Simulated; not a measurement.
**3-layer 1T-VClI (AA) in a perpendicular field**

What dipole does a perpendicular field induce in the 3-layer 1T-VClI (AA), and does the gap follow? A positive field points along +c.

Calculated with an electronic-structure code; plane-wave DFT, PBE-D3(BJ), built-in PAW, in the first sound run; inputs show where later runs differ.

Report form: the programs' logs are mostly left out.

## (1) The starting structure

The cell holds 9 atoms: 3 I, 3 V and 3 Cl. Its edges and angles: a = 3.783 Å, b = 3.783 Å, c = 62.167 Å, α = 90.0°, β = 90.0°, γ = 120.0°. Regions: layer 1: 1T-VClI, 3 atoms (1 I, 1 V and 1 Cl); layer 2: 1T-VClI, 3 atoms (1 I, 1 V and 1 Cl); layer 3: 1T-VClI, 3 atoms (1 I, 1 V and 1 Cl). Vacuum lies along c.

## (2) Relaxing the slab

The starting cell is a guess, so the in-plane lattice and the atoms are relaxed first, with the slab cut off from its images along the normal.

input.yaml reads:

```yaml
crystal:
  lattice:
    - [3.7825655, 0.0, 0.0]
    - [-1.89128275, 3.2757978145, 0.0]
    - [0.0, 0.0, 62.1667022897]
  atoms:
    - { symbol: I, position: [0.6666666667, 0.3333333333, 0.3747987128] }
    - { symbol: V, position: [0.0, 0.0, 0.4045915824], spin: 1.0 }
    - { symbol: Cl, position: [0.3333333333, 0.6666666667, 0.4239499034] }
    - { symbol: I, position: [0.6666666667, 0.3333333333, 0.4754244047] }
    - { symbol: V, position: [0.0, 0.0, 0.5052172743], spin: 1.0 }
    - { symbol: Cl, position: [0.3333333333, 0.6666666667, 0.5245755953] }
    - { symbol: I, position: [0.6666666667, 0.3333333333, 0.5760500966] }
    - { symbol: V, position: [0.0, 0.0, 0.6058429662], spin: 1.0 }
    - { symbol: Cl, position: [0.3333333333, 0.6666666667, 0.6252012872] }
  periodic: [true, true, false]
magnetization:
  spin_polarized: true
kpoints:
  mp_grid: { grid: [12, 12, 1] }
hamiltonian:
  xc: pbe
  dispersion: d3bj
scf:
  occupations: { method: fermi_dirac, width: 0.05 }
  convergence: { dr2_threshold: 1.0e-09 }
relax:
  f_tol: 0.004
  max_steps: 90
  cell: {}
output:
  write_potential: true
  write_density: true
  volumetric_format: npy
```

On the command line:

```sh
$ dft run input.yaml --threads 4 --pin off --max-ram 12288MiB --backend cpu --events-out ev --progress --plain --runs-dir out
```

It took 7.7 min on 4 threads of Intel Xeon Platinum 8488C (Sapphire Rapids), shared host; peak memory 2.6 GiB; 30 min of CPU time.

The steps of the relaxation:

```
step  energy less that of the first step (eV)  largest force component (eV/Å)  volume (Å³)
   1                                   0.0000                          0.6977       770.30
   2                                  -0.1013                          0.3715       789.62
   3                                  -0.1515                          0.0722       793.75
   4                                  -0.1536                          0.0283       792.68
   5                                  -0.1538                          0.0167       792.94
   6                                  -0.1538                          0.0034       793.02
  7*                                  -0.1549                          0.0035       793.02
```

Relaxation steps marked * repeat the geometry before them on a plane-wave basis chosen anew for their cell, so energy and pressure can jump there.

Forces are held to the 6 operations that the run works with; a distortion that breaks them can't arise in this run.

```
cell as run  before  after  change
      a (Å)   3.783  3.838  +1.5 %
      b (Å)   3.783  3.838  +1.5 %
```

The atoms that moved most (Å, along periodic axes as changes of fractional coordinates times the final cell, across vacuum about the mean position):

```
atom     dx     dy      dz  length
  I1  0.000  0.000   0.279   0.279
  V8  0.000  0.000  -0.245   0.245
 Cl9  0.000  0.000  -0.209   0.209
 Cl3  0.000  0.000   0.136   0.136
  V2  0.000  0.000   0.118   0.118
  I4  0.000  0.000   0.106   0.106
  I7  0.000  0.000  -0.071   0.071
  V5  0.000  0.000  -0.068   0.068
```

This step gave:

- energy at zero smearing: -34523.8513 eV
- total moment: 9.000 μB

Site moment by atom:

```
atom  site moment (μB)
  I1             -0.03
  V2              2.48
 Cl3              0.01
  I4             -0.03
  V5              2.47
 Cl6              0.01
  I7             -0.03
  V8              2.47
 Cl9              0.01
```

The lattice constant a goes from 3.783 to 3.838 Å.

## (3) Atoms held, field 0

A sawtooth potential applies the field, turning back in the middle of the vacuum. With the dipole correction the typed value is the field outside the slab. The induced dipole is small, so the SCF threshold is tight.

The cell differs from the one that the last finished run ended in (c 62.167 → 33.079 Å).

input.yaml reads:

```yaml
crystal:
  lattice:
    - [3.8379460157, 0.0, 0.0]
    - [-1.9189730078, 3.3237587479, 0.0]
    - [0.0, 0.0, 33.0787110654]
  atoms:
    - { symbol: I, position: [0.6666666667, 0.3333333333, 0.2720783159], spin: -0.03 }
    - { symbol: V, position: [0.0, 0.0, 0.3232000944], spin: 2.48 }
    - { symbol: Cl, position: [0.3333333333, 0.6666666667, 0.3601337673], spin: 0.01 }
    - { symbol: I, position: [0.6666666667, 0.3333333333, 0.4559766121], spin: -0.03 }
    - { symbol: V, position: [0.0, 0.0, 0.5067034625], spin: 2.47 }
    - { symbol: Cl, position: [0.3333333333, 0.6666666667, 0.5437177116], spin: 0.01 }
    - { symbol: I, position: [0.6666666667, 0.3333333333, 0.639715685], spin: -0.03 }
    - { symbol: V, position: [0.0, 0.0, 0.6904634485], spin: 2.47 }
    - { symbol: Cl, position: [0.3333333333, 0.6666666667, 0.7279216841], spin: 0.01 }
magnetization:
  spin_polarized: true
kpoints:
  mp_grid: { grid: [12, 12, 1] }
  band_path:
    path: [[0, 0, 0], [0.5, 0, 0], [0.33333333, 0.33333333, 0], [0, 0, 0]]
    npoints: 16
hamiltonian:
  xc: pbe
  dispersion: d3bj
scf:
  occupations: { method: fermi_dirac, width: 0.05 }
  convergence: { dr2_threshold: 1.0e-10 }
efield:
  axis: 3
  dipole_correction: true
  ramp_position: 0.97
  ramp_width: 0.06
  amplitude: 0
output:
  dos: { projected: true, e_range: [-6, 5] }
  bader: true
  write_potential: true
  write_density: true
  volumetric_format: npy
  elf: true
```

Elapsed: 84 s, on 4 threads; peak memory 2 GiB; 5.5 min of CPU time.

This step gave:

* energy at zero smearing: -34523.8534 eV
* dipole along the normal: -0.09873 e·Å
* gap along the path: 0.3344 eV
* step between the vacuum levels: 1.401 eV
* ionisation energy, upper face: 4.766 eV
* electron affinity, upper face: 4.432 eV
* ionisation energy, lower face: 3.366 eV
* gap, the smaller of path and mesh: 0.3344 eV

Running mean over a fixed 2.8 Å (it still follows the layers) of the planar mean; the ramp of the sawtooth is left out. The electron's electrostatic potential energy less the Fermi level by z:

z (Å), electron's electrostatic potential energy less the Fermi level (eV) and a bar from the least value:
```
        4       3.18 ##########################
        5       3.17 ##########################
        6       3.11 ##########################
        7       2.04 #######################
        8      -0.61 ################
        9      -3.64 ########
       10      -5.76 ##
       11      -6.56 
       12      -3.93 #######
       13      -0.96 ###############
       14      -0.35 #################
       15      -3.03 #########
       16      -5.30 ###
       17      -6.21 #
       18      -3.77 ########
       19      -0.66 ################
       20       0.18 ##################
       21      -2.37 ###########
       22      -4.77 #####
       23      -5.76 ##
       24      -3.54 ########
       25       0.28 ##################
       26       3.89 ############################
       27       4.55 ##############################
       28       4.58 ##############################
       29       4.58 ##############################
```

The density of states has structure finer than the step of the table below, so its rows give means over 0.2 eV, whole bins alone (the curve runs from -6 to 2.13 eV). Peaks (eV: height): total -5.39: 23.3, -5.23: 18.4, -4.26: 17.7, -1.09: 20.1, -0.76: 19.7, -0.65: 19.3, 1.66: 18.2; up -5.39: 16.7, -4.43: 10.9, -1.23: 11.4, -1.09: 20.1, -0.82: 10.6, -0.76: 19.7, -0.65: 19.3; down -5.23: 16.8, -4.26: 14.7, 1.28: 11.5, 1.66: 18.2, 1.75: 11.8, 1.86: 14.3, 2.08: 12.8.

Density of states against energy, zero at the Fermi level of the run, which the smearing sets inside the gap; means over each step; values in states/eV a cell:

```
energy (eV)   total      up    down
       -5.8    11.6    5.38    6.24
       -5.6    10.4    4.79    5.64
       -5.4    13.7    8.42    5.25
       -5.2    9.87    1.90    7.97
       -5.0    6.94    4.75    2.20
       -4.8    9.71    3.84    5.88
       -4.6    6.11    2.87    3.24
       -4.4    10.1    6.35    3.72
       -4.2    9.00    3.32    5.69
       -4.0    8.48    5.08    3.40
       -3.8    8.79    3.82    4.96
       -3.6    8.48    4.79    3.69
       -3.4    8.61    3.49    5.12
       -3.2    6.70    3.11    3.59
       -3.0    4.66    1.79    2.86
       -2.8    2.30   0.875    1.42
       -2.6    1.47   0.556   0.910
       -2.4   0.846   0.326   0.520
       -2.2   0.517   0.138   0.380
       -2.0  0.0574       0  0.0574
       -1.8    1.56    1.56       0
       -1.6    3.59    3.59       0
       -1.4    2.99    2.99       0
       -1.2    8.01    8.01       0
       -1.0    6.04    6.04       0
       -0.8    8.71    8.71       0
       -0.6    6.32    6.32       0
       -0.4    4.32    4.32       0
       -0.2    3.44    3.44       0
        0.0       0       0       0
        0.2    2.59    2.59       0
        0.4    3.13    2.43   0.693
        0.6    5.99    4.74    1.25
        0.8    7.20    4.03    3.17
        1.0    7.33    4.90    2.43
        1.2    10.8    4.64    6.19
        1.4    9.88    3.47    6.41
        1.6    11.6    1.87    9.69
        1.8    10.1  0.0696   10.00
        2.0    9.94   0.129    9.82
```

Projected DOS per atom over height of the atomic layer and energy from the Fermi level. Layers: I V Cl I V Cl I V Cl from below.

Ten even steps from '0' (0.00 states/eV) to '9' (4.08 states/eV), each cell a mean:
```
050090040
090050060
060050170
050170010
170020000
030000000
000000090
000070040
060050030
060040000
050000000
000000000
000000100
000100300
100200701
200601611
501711200
811200303
300301018
201105106
304118316
018205104
```
Columns: height of the atomic layer (Å) from 9 to 24.1 (not evenly spaced); rows upwards: energy from the Fermi level (eV) from -5.96 to 2.14.

Projected DOS per atom, spin up over height of the atomic layer and energy from the Fermi level. Layers: I V Cl I V Cl I V Cl from below.

Ten even steps from '0' (0.00 states/eV) to '9' (3.94 states/eV), each cell a mean:
```
000000000
000000020
000020150
010150010
150020000
030000000
000000090
000080050
060050030
060040000
050000000
000000000
000000000
000000100
000100300
100300300
200400100
400100101
100100003
000101003
201005103
004002002
```
Columns: height of the atomic layer (Å) from 9 to 24.1 (not evenly spaced); rows upwards: energy from the Fermi level (eV) from -5.96 to 2.14.

Projected DOS per atom, spin down over height of the atomic layer and energy from the Fermi level. Layers: I V Cl I V Cl I V Cl from below.

Ten even steps from '0' (0.00 states/eV) to '9' (4.07 states/eV), each cell a mean:
```
050090040
090050030
060030010
030020000
020000000
000000000
000000000
000000000
000000000
000000000
000000000
000000000
000000100
000100200
100100400
100300200
300300100
400100102
100101005
100003003
103003103
003103102
```
Columns: height of the atomic layer (Å) from 9 to 24.1 (not evenly spaced); rows upwards: energy from the Fermi level (eV) from -5.96 to 2.14.

Deep bands are left out, so band numbers here count from the lowest band kept and differ from the log's. The electronic bands at the labelled points (eV, zero at the Fermi level of the run, which the smearing sets inside the gap; # counts the bands kept):

```
  point  up #26  up #27  up #28  up #29  down #19  down #20  down #21  down #22
      Γ   -0.84   -0.51    0.67    0.67      0.83      0.83      1.19      1.23
halfway   -0.42   -0.23    0.22    0.55      0.60      1.00      1.30      1.43
      M   -0.31   -0.29    0.62    0.75      0.33      0.73      1.15      1.51
halfway   -0.39   -0.24    0.28    0.68      0.78      1.17      1.35      1.60
      K   -0.47   -0.19    0.15    0.58      1.28      1.28      1.34      1.63
halfway   -0.46   -0.22    0.27    0.40      0.91      1.17      1.30      1.43
      Γ   -0.84   -0.51    0.67    0.67      0.83      0.83      1.19      1.23
```

Spin density in the ca plane at fractional y = 0.000, with atoms of V within 0.2 Å of it.

Values in e/Å³, 6 rows by 16 columns, each cell a mean:
```
0.0 0.0 0.0 0.0 0.0 0.0 0.1 1.2 0.3 0.0 0.0 0.0 0.1 1.1 0.4 0.0
0.0 0.0 0.0 0.0 0.0 0.0 0.0 0.1 0.0 0.0 0.0 0.0 0.0 0.1 0.1 0.0
0.0 0.0 0.0 0.0 0.0 0.0 0.0 0.0 0.0 0.0 0.0 0.0 0.0 0.0 0.0 0.0
0.0 0.0 0.0 0.0 0.0 0.0 0.0 0.0 0.0 0.0 0.0 0.0 0.0 0.0 0.0 0.0
0.0 0.0 0.0 0.0 0.0 0.0 0.0 0.3 0.1 0.0 0.0 0.0 0.0 0.3 0.1 0.0
0.0 0.0 0.0 0.0 0.0 0.0 0.2 1.8 0.4 0.0 0.0 0.0 0.1 1.7 0.6 0.0
```
Columns run along c (16.0 Å, from fractional 0.10 to 0.58 of the cell), rows up along a (3.8 Å). Atoms in or near the plane, at fractional coordinates: V at (0.32, 0.00), V at (0.51, 0.00).

Valence density in the ca plane at fractional y = 0.000, with atoms of V within 0.2 Å of it. It is the smooth field of the valence electrons, not physical close to the nuclei.

Ten steps, logarithmic in the rise over the least value, from '0' (0 e/Å³) to '9' (15 e/Å³), each cell a mean:
```
00000000000000001137996310000000011479862100
00000000000000011124663110000000111246531100
00000000000000112211221111000001122122211110
00000000000001122221111221100012222111112210
00000000000001223221111222100012232211122211
00000000000001222221111221100012222211112211
00000000000001122211111111000011222111111110
00000000000000111112332110000001111234321100
00000000000000001125775210000000011368742100
00000000000000000147997310000000011589963100
```
Columns run along c (16.0 Å, from fractional 0.10 to 0.58 of the cell), rows up along a (3.8 Å). Atoms in or near the plane, at fractional coordinates: V at (0.32, 0.00), V at (0.51, 0.00).

ELF in the ca plane at fractional y = 0.000, with atoms of V within 0.2 Å of it. It is the smooth field of the valence electrons, not physical close to the nuclei.

Ten even steps from '0' (0.00) to '9' (0.75), each cell a mean:
```
00000000000000000001124899841100000011269997
00000000000000000123431476311100001234225762
00000000000000013578873121135420025788631212
00000000000000136899997312478740048999962125
00000000000000258999898412699851049998973137
00000000000000247999997312689851049999973136
00000000000000125789985211367630037899852113
00000000000000001346652243112210013566412431
00000000000000000012222699521100000122237984
00000000000000000000126999952100000011279999
```
Columns run along c (16.0 Å, from fractional 0.06 to 0.54 of the cell), rows up along a (3.8 Å). Atoms in or near the plane, at fractional coordinates: V at (0.32, 0.00), V at (0.51, 0.00).

The gap is 0.33 eV, with the valence edge 4.77 eV and the conduction edge 4.43 eV under the upper vacuum level. Spin-orbit coupling, left out in this run, matters for the bands of elements this heavy.

## (4) Single point, field 0.05 V/Å

Changes to input.yaml since step 3:

```diff
@@ -33,6 +33,4 @@
   ramp_width: 0.06
-  amplitude: 0
+  amplitude: 0.05
 output:
-  dos: { projected: true, e_range: [-6, 5] }
-  bader: true
   write_potential: true
@@ -40,2 +38 @@
   volumetric_format: npy
-  elf: true
```

The job ended after 72 s (4 threads; peak memory 2 GiB; 4.7 min of CPU time).

The dipole is -0.0416 e·Å, 0.0571 e·Å from its value without field, and the gap 0.303 eV.

## (5) Single point, field -0.05 V/Å

Changes to input.yaml since step 4:

```diff
@@ -33,3 +33,3 @@
   ramp_width: 0.06
-  amplitude: 0.05
+  amplitude: -0.05
 output:
```

Wall time 67 s (4 threads); peak memory 2 GiB.

The dipole is -0.155 e·Å, -0.0564 e·Å from its value without field, and the gap 0.374 eV.

## (6) Atoms held, field 0.1 V/Å

Changes to input.yaml since step 5:

```diff
@@ -31,5 +31,5 @@
   dipole_correction: true
-  ramp_position: 0.97
-  ramp_width: 0.06
-  amplitude: -0.05
+  ramp_position: 0.9613
+  ramp_width: 0.0662
+  amplitude: 0.1
 output:
```

Elapsed: 67 s, on 4 threads; peak memory 2 GiB.

The dipole is 0.0159 e·Å, 0.115 e·Å from its value without field, and the gap 0.279 eV.

## (7) Atoms held, field 0.2 V/Å

Changes to input.yaml since step 6:

```diff
@@ -33,3 +33,3 @@
   ramp_width: 0.0662
-  amplitude: 0.1
+  amplitude: 0.2
 output:
```

Wall time 69 s (4 threads); peak memory 2 GiB.

The dipole is 0.132 e·Å, 0.231 e·Å from its value without field, and the gap 0.240 eV.

## (8) Single point, field 0.3 V/Å

Changes to input.yaml since step 7:

```diff
@@ -31,6 +31,8 @@
   dipole_correction: true
-  ramp_position: 0.9613
-  ramp_width: 0.0662
-  amplitude: 0.2
+  ramp_position: 0.9591
+  ramp_width: 0.0705
+  amplitude: 0.3
 output:
+  dos: { projected: true, e_range: [-6, 5] }
+  bader: true
   write_potential: true
@@ -38 +40,2 @@
   volumetric_format: npy
+  elf: true
```

It took 82 s on 4 threads; peak memory 2 GiB.

The dipole is 0.249 e·Å, 0.347 e·Å from its value without field, and the gap 0.211 eV.

## (9) Response, atoms held

This step: plane-wave DFT, PBE-D3(BJ), built-in PAW; response to a field along the normal, atoms held.

The dipoles give the slope, and the difference of two potentials shows where the field is screened.

This step gave:

- equivalent conductor thickness p/(ε₀AE): 16.18 Å
- distance between the outer atoms: 15.08 Å

Dipole of the cell against applied field:

```
applied field (V/Å)  dipole of the cell (e·Å)
             -0.050                    -0.155
              0.000                   -0.0987
              0.050                   -0.0416
              0.100                    0.0159
              0.200                     0.132
              0.300                     0.249
```

The total moment stays at 9.00 μB for applied field from -0.05 to 0.3 V/Å.

Local field over the applied field, running mean. From the potentials at -0.05 and 0.05 V/Å; running mean over 2.5 Å. The local field over applied field by z:

```
z (Å)  local field over applied field
    5                           0.994
    6                           0.954
    7                           0.765
    8                           0.424
    9                           0.140
   10                          0.0698
   11                          0.0707
   12                          0.0750
   13                          0.0955
   14                          0.0834
   15                          0.0361
   16                          0.0247
   17                          0.0348
   18                          0.0629
   19                          0.0936
   20                          0.0831
   21                          0.0377
   22                          0.0545
   23                           0.114
   24                           0.278
   25                           0.570
   26                           0.862
   27                           0.981
   28                           0.998
```

The induced electron density oscillates, so the rows of the table below give means over windows of 3.09 Å about each position, cut where the curve ends. Its maxima inside the range that stand out by 2 % of the span (Å: e/Å³ per V/Å): 7.8: 0.00343, 11.2: 8.8e-4, 14.1: 6.3e-4, 17.2: 2.1e-4, 20.1: 6.5e-4, 23.4: 7.5e-4. Its minima: 10.0: -0.00105, 12.6: -6.1e-4, 16.2: -3.3e-4, 18.7: -5.6e-4, 22.8: -0.00152, 25.0: -0.00329.

Electrons, planar mean, per unit field. Induced electron density against z; means over each step:

```
z (Å)  induced electron density (e/Å³ per V/Å)
 5.66                                   3.6e-4
 8.75                                  0.00123
11.84                                  -4.8e-5
14.93                                   1.8e-4
18.02                                  -1.7e-4
21.11                                   7.5e-5
24.20                                 -0.00144
27.29                                  -1.9e-4
```

By hand: between -0.05 and 0.05 V/Å the dipole changes by 0.1135 e·Å, a slope of 1.135 e·Å²/V. A perfect conductor of thickness t has p = ε₀AEt, so t = 180.95 × 1.135 / 12.756 = 16.10 Å (e/ε₀ = 180.95 V·Å, A in Å²).

The induced dipole is that of a conductor 16.18 Å thick.

[end of part 1 of 2]

[Logs are printed without paths, hosts, clocks, repeated set-up lines and the standing remarks that a program may print on its own settings, such as how far it seeks lower states.]

[Hosts, paths, dates, database ids (printed as entryN), source tags and the programs' standing remarks are cut or masked in the printed files.]

[Maps of the electrostatic potential energy from the program leave out the sawtooth potential of an applied field or a dipole correction, so their vacuum need not be flat; planar profiles and work functions include it.]

[The density of states shown here was stored with 400 of the rows of the run's finer table, so its peaks can read low, often by over a quarter, or be missed, and its means over a window can be off by a tenth or more.]
